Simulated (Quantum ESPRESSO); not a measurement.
# GaP/InP(110) interfaces, stepped through the in-plane cubic lattice constant, part 4 of 11

What law, if any, do the results for GaP/InP(110) interfaces follow against the in-plane cubic lattice constant?

Quantum ESPRESSO 7.5; plane-wave DFT, LDA, GBRV ultrasoft pseudopotentials.

So far. Step 2 (Variable-cell relaxation, 5.371 Å):  The last row is no step: it is a fresh SCF in the final cell with a new plane-wave basis, +1 meV from the row before. Step 5 (Relaxing cell and ions, 5.371 Å):  The last row is no step: it is a fresh SCF in the final cell with a new plane-wave basis, -3 meV from the row before.

## (6) SCF with pw.x, 5.371 Å

The input, m0.bulk.in:

```
&control
  prefix = 'm0.bulk'
  outdir = './out'
  pseudo_dir = './pseudo'
  calculation = 'scf'
  tprnfor = .true.
/
&system
  ibrav = 0
  nat = 4
  ntyp = 2
  ecutwfc = 40
  ecutrho = 200
  occupations = 'smearing'
  smearing = 'fd'
  degauss = 0.002
  nbnd = 22
/
&electrons
  conv_thr = 1e-09
  mixing_beta = 0.4
  electron_maxstep = 120
/
ATOMIC_SPECIES
  In  114.8180  in_lda_v1.4.uspp.F.UPF
  P   30.9738  p_lda_v1.5.uspp.F.UPF
CELL_PARAMETERS angstrom
  5.37100000000000 0.00000000000000 0.00000000000000
  0.00000000000000 3.79787052200000 0.00000000000000
  0.00000000000000 0.00000000000000 4.42992370300000
ATOMIC_POSITIONS crystal
  In  -0.019021341400 0.000000000000 0.000000000000
  P   0.269021471700 0.500000000000 0.000000000000
  In  0.480978228200 0.500000000000 0.500000000000
  P   0.769021641400 0.000000000000 0.500000000000
K_POINTS automatic
  6 8 8 0 0 0
```

Started as:

```sh
> OMP_NUM_THREADS=1 mpirun -n 4 pw.x -nk 4 -in m0.bulk.in > m0.bulk.out
```

Log:

```text
[banner, memory and clock lines left out]
Program PWSCF v.7.5 starts
[citation notice left out]

[...]
Message from routine setup:
[...]
bravais-lattice index     =            0
     lattice parameter (alat)  =      10.1497  a.u.
     unit-cell volume          =     609.8010 (a.u.)^3
     number of atoms/cell      =            4
     number of atomic types    =            2
     number of electrons       =        36.00
     number of Kohn-Sham states=           22
     kinetic-energy cutoff     =      40.0000  Ry
     charge density cutoff     =     200.0000  Ry
     scf convergence threshold =      1.0E-09
     mixing beta               =       0.4000
     number of iterations used =            8  plain     mixing
     Exchange-correlation=  SLA  PZ   NOGX NOGC
                           (   1   1   0   0   0   0   0)

[...]
PseudoPot. # 1 for In read from file:
     ./pseudo/in_lda_v1.4.uspp.F.UPF
     Pseudo is Ultrasoft + core correction, Zval = 13.0
     Generated by new atomic code, or converted to UPF format
     Using radial grid of  889 points,  6 beta functions with:
                l(1) =   0
                l(2) =   0
                l(3) =   1
                l(4) =   1
                l(5) =   2
                l(6) =   2
     Q(r) pseudized with  6 coefficients,  rinner =    1.400   1.400   1.400
                                                       1.400   1.400

     PseudoPot. # 2 for P  read from file:
     ./pseudo/p_lda_v1.5.uspp.F.UPF
     Pseudo is Ultrasoft + core correction, Zval =  5.0
     Generated by new atomic code, or converted to UPF format
     Using radial grid of  903 points,  6 beta functions with:
                l(1) =   0
                l(2) =   0
                l(3) =   1
                l(4) =   1
                l(5) =   2
                l(6) =   2
     Q(r) pseudized with  8 coefficients,  rinner =    1.300   1.300   1.300
                                                       1.300   1.300

     atomic species   valence    mass     pseudopotential
     In               13.00   114.81800     In( 1.00)
     P                 5.00    30.97380     P ( 1.00)

      4 Sym. Ops. (no inversion) found

[...]
number of k points=   100  Fermi-Dirac smearing, width (Ry)=  0.0020

     Number of k-points >= 100: set verbosity='high' to print them.

     Dense  grid:    29101 G-vectors     FFT dimensions: (  45,  36,  40)

     Smooth grid:    20865 G-vectors     FFT dimensions: (  45,  30,  36)

     Initial potential from superposition of free atoms

     starting charge      32.9997, renormalised to      36.0000
     Starting wfcs are   26 randomized atomic wfcs

     per-process dynamical memory:    48.7 Mb

     Self-consistent Calculation

     iteration #  1     ecut=    40.00 Ry     beta= 0.40
     Davidson diagonalization with overlap
     ethr =  1.00E-02,  avg # of iterations =  3.2

     total energy              =    -296.07137990 Ry
     estimated scf accuracy    <       5.16212969 Ry

     iteration #  2     ecut=    40.00 Ry     beta= 0.40
[...]
total energy              =    -297.36862566 Ry
     estimated scf accuracy    <       0.07257055 Ry

     iteration #  3     ecut=    40.00 Ry     beta= 0.40
[...]
total energy              =    -297.36850655 Ry
     estimated scf accuracy    <       0.01595575 Ry

     iteration #  4     ecut=    40.00 Ry     beta= 0.40
[...]
total energy              =    -297.36977236 Ry
     estimated scf accuracy    <       0.00172171 Ry

     iteration #  5     ecut=    40.00 Ry     beta= 0.40
[...]
total energy              =    -297.37017185 Ry
     estimated scf accuracy    <       0.00036626 Ry

     iteration #  6     ecut=    40.00 Ry     beta= 0.40
[...]
total energy              =    -297.37028111 Ry
     estimated scf accuracy    <       0.00002259 Ry

[...]
iteration #  9     ecut=    40.00 Ry     beta= 0.40
[...]
total energy              =    -297.37029659 Ry
     estimated scf accuracy    <          5.1E-09 Ry

     iteration # 10     ecut=    40.00 Ry     beta= 0.40
[...]
total energy              =    -297.37029662 Ry
     estimated scf accuracy    <       0.00000002 Ry

     iteration # 11     ecut=    40.00 Ry     beta= 0.40
[...]
total energy              =    -297.37029663 Ry
     estimated scf accuracy    <          1.2E-09 Ry

     iteration # 12     ecut=    40.00 Ry     beta= 0.40
[...]
End of self-consistent calculation

     Number of k-points >= 100: set verbosity='high' to print the bands.

     the Fermi energy is     8.4365 ev

!    total energy              =    -297.37029663 Ry
     estimated scf accuracy    <          7.2E-12 Ry
     smearing contrib. (-TS)   =      -0.00005060 Ry
     internal energy E=F+TS    =    -297.37024602 Ry

     The total energy is F=E-TS. E is the sum of the following terms:
     one-electron contribution =    -100.33070707 Ry
     hartree contribution      =      76.02348073 Ry
     xc contribution           =     -86.49297408 Ry
     ewald contribution        =    -186.57004560 Ry

     convergence has been achieved in  12 iterations

     Forces acting on atoms (cartesian axes, Ry/au):

     atom    1 type  1   force =     0.00236067    0.00000000    0.00000000
     atom    2 type  2   force =    -0.00235856    0.00000000    0.00000000
     atom    3 type  1   force =     0.00235534    0.00000000    0.00000000
     atom    4 type  2   force =    -0.00235744    0.00000000    0.00000000

     Total force =     0.004716     Total SCF correction =     0.000007

[...]
```

Wall time 38 s (4 MPI ranks of Arm Neoverse V1, shared host); peak memory 0.41 GiB.

Numbers from this step:

* free energy: -4045.9290 eV
* energy at zero smearing: -4045.9287 eV
* Fermi energy: 8.437 eV
* valence top, on the run's zero: 8.609 eV
* conduction bottom, on the run's zero: 8.302 eV

By band count these two levels touch or overlap: there is no gap, and they are no band edges.

## (7) Electrostatic potential, 5.371 Å

The input, m0.bulk.pot.in:

```
&inputpp
  prefix = 'm0.bulk'
  outdir = './out'
  filplot = 'm0.bulk.pot.dat'
  plot_num = 11
/
```

Started as:

```sh
> OMP_NUM_THREADS=1 mpirun -n 4 pp.x -in m0.bulk.pot.in > m0.bulk.pot.out
```

Log:

```text
[banner, memory and clock lines left out]
Program POST-PROC v.7.5 starts

          URL

     ./out/m0.bulk.save/

     IMPORTANT: XC functional enforced from input :
     Exchange-correlation= PZ
                           (   1   1   0   0   0   0   0)
     Any further DFT definition will be discarded
     Please, verify this is what you really want

     Calling punch_plot, plot_num =  11
     Writing data to file  m0.bulk.pot.dat
     Message from routine chdens:
     namelist plot not found or invalid, exiting
```

Elapsed: 0.87 s, on 4 MPI ranks; peak memory 0.09 GiB.

Electrostatic potential energy of an electron; zero at the Fermi level. Table of potential energy, planar mean by z:

```tsv
z (Å)	potential energy, planar mean (eV)
0.00	-12.8
0.11	-12.4
0.22	-11.3
0.33	-9.62
0.44	-7.59
0.55	-5.45
0.66	-3.48
0.78	-1.85
0.89	-0.634
1.00	0.145
1.22	0.145
1.33	-0.634
1.44	-1.85
1.55	-3.48
1.66	-5.45
1.77	-7.59
1.88	-9.62
1.99	-11.3
2.10	-12.4
2.21	-12.8
2.33	-12.4
2.44	-11.3
2.55	-9.62
2.66	-7.59
2.77	-5.45
2.88	-3.48
2.99	-1.85
3.10	-0.634
3.32	0.420
3.43	0.145
3.54	-0.634
3.65	-1.85
3.77	-3.48
3.88	-5.45
3.99	-7.59
4.10	-9.62
4.21	-11.3
4.32	-12.4
```

[end of part 4 of 11]

[Logs are printed without paths, hosts, clocks, repeated set-up lines and the standing remarks that a program may print on its own settings, such as how far it seeks lower states.]

[Hosts, paths, dates, database ids (printed as entryN), source tags and the programs' standing remarks are cut or masked in the printed files.]

[Maps of the electrostatic potential energy from the unnamed code leave out the sawtooth potential of an applied field or a dipole correction, so their vacuum need not be flat; planar profiles and work functions include it.]
